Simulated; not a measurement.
## NaF (model cell, started as zinc blende): heat capacity C_V against temperature, fitted and tested on a withheld row

System: NaF (model cell, started as zinc blende), 1 Na and 1 F in the cell, space group F-43m. Cell as run: a = 3.600, b = 3.600, c = 3.600 Å, angles 60.0, 60.0, 60.0°, 2 atoms. From the study “NaF (model cell, started as zinc blende): phonons and vibrational spectra”.

Method: DFT PBEsol, scalar-relativistic, plane waves, PAW; PAW set soft_1. Settings shared by all rows: cutoff 420 eV, 8×8×8 k-mesh, 4×4×4 q-mesh, fixed occupations, PAW set soft 1. The program's warnings: phonon interpolation lacks quadrupole term. Without the field, the optical modes at Γ form one degenerate level at 279 cm⁻¹. With the macroscopic field of the longitudinal modes the top of the zone-centre spectrum lies at 396 cm⁻¹, against 279 cm⁻¹ without it. The starting cell was built on a prototype and not taken from a measurement, so the phase need not exist. These are harmonic frequencies at zero temperature: anharmonic shifts, linewidths and thermal expansion are left out.

Harmonic thermodynamic functions per atom, from the density of states. Interpolated from a 4×4×4 q mesh.

Computed values, one withheld:

| temperature (K) | heat capacity C_V (J/mol-atom/K) |
| --- | --- |
| 0 | 0.00 |
| 50 | 5.08 |
| 100 | 12.43 |
| 200 | 20.11 |
| 300 | 22.56 |
| 400 | ? |
| 500 | 24.04 |
| 600 | 24.31 |
| 700 | 24.47 |
| 800 | 24.58 |
| 900 | 24.66 |
| 1000 | 24.71 |

**Question.** Fit the rows given and predict the heat capacity C_V at temperature = 400 K.

**Law.** At high temperature the harmonic heat capacity approaches 3R as C_V = 3R (1 − Θ²/20T² + b/T⁴), a parabola in 1/T², with Θ the second-moment Debye temperature. Only rows above 0.85 × 3R are used. In symbols, C_V = c0 + c1 w + c2 w², w = 10⁴/T², with heat capacity C_V in J/mol-atom/K.

**Fit.** Least squares on 7 rows gives c0 = 24.9397, c1 = -23.1389 and c2 = 15.5019.

| temperature (K) | w | computed | fit | computed − fit |
| --- | --- | --- | --- | --- |
| 300 | 0.11111 | 22.56 | 22.560 | 0.000 |
| 500 | 0.04 | 24.04 | 24.039 | 0.001 |
| 600 | 0.027778 | 24.31 | 24.309 | 0.001 |
| 700 | 0.020408 | 24.47 | 24.474 | -0.004 |
| 800 | 0.015625 | 24.58 | 24.582 | -0.002 |
| 900 | 0.012346 | 24.66 | 24.656 | 0.004 |
| 1000 | 0.01 | 24.71 | 24.710 | 0.000 |

The intercept, 24.94, stands against 3R = 24.94 J/(mol K). From the linear term, Θ = √(−20 × 10⁴ c1 / c0) = 431 K.

**Prediction.** At temperature = 400 K, w = 0.0625, so the law predicts 23.554 J/mol-atom/K. The computed value is 23.55 J/mol-atom/K, within one unit of its last digit of the prediction. The row lies between fitted rows, so this is an interpolation. The miss is of the size of the rounding of the printed values.

Run time: 39 s on 4 threads of Intel Xeon Platinum 8488C (Sapphire Rapids), shared host (DFPT phonons, PBEsol, NaF, 2 atoms, k-mesh 8×8×8, cutoff 420 eV, q-mesh 4×4×4).

[Hosts, paths, dates, database ids (printed as entryN), source tags and the programs' standing remarks are cut or masked in the printed files.]
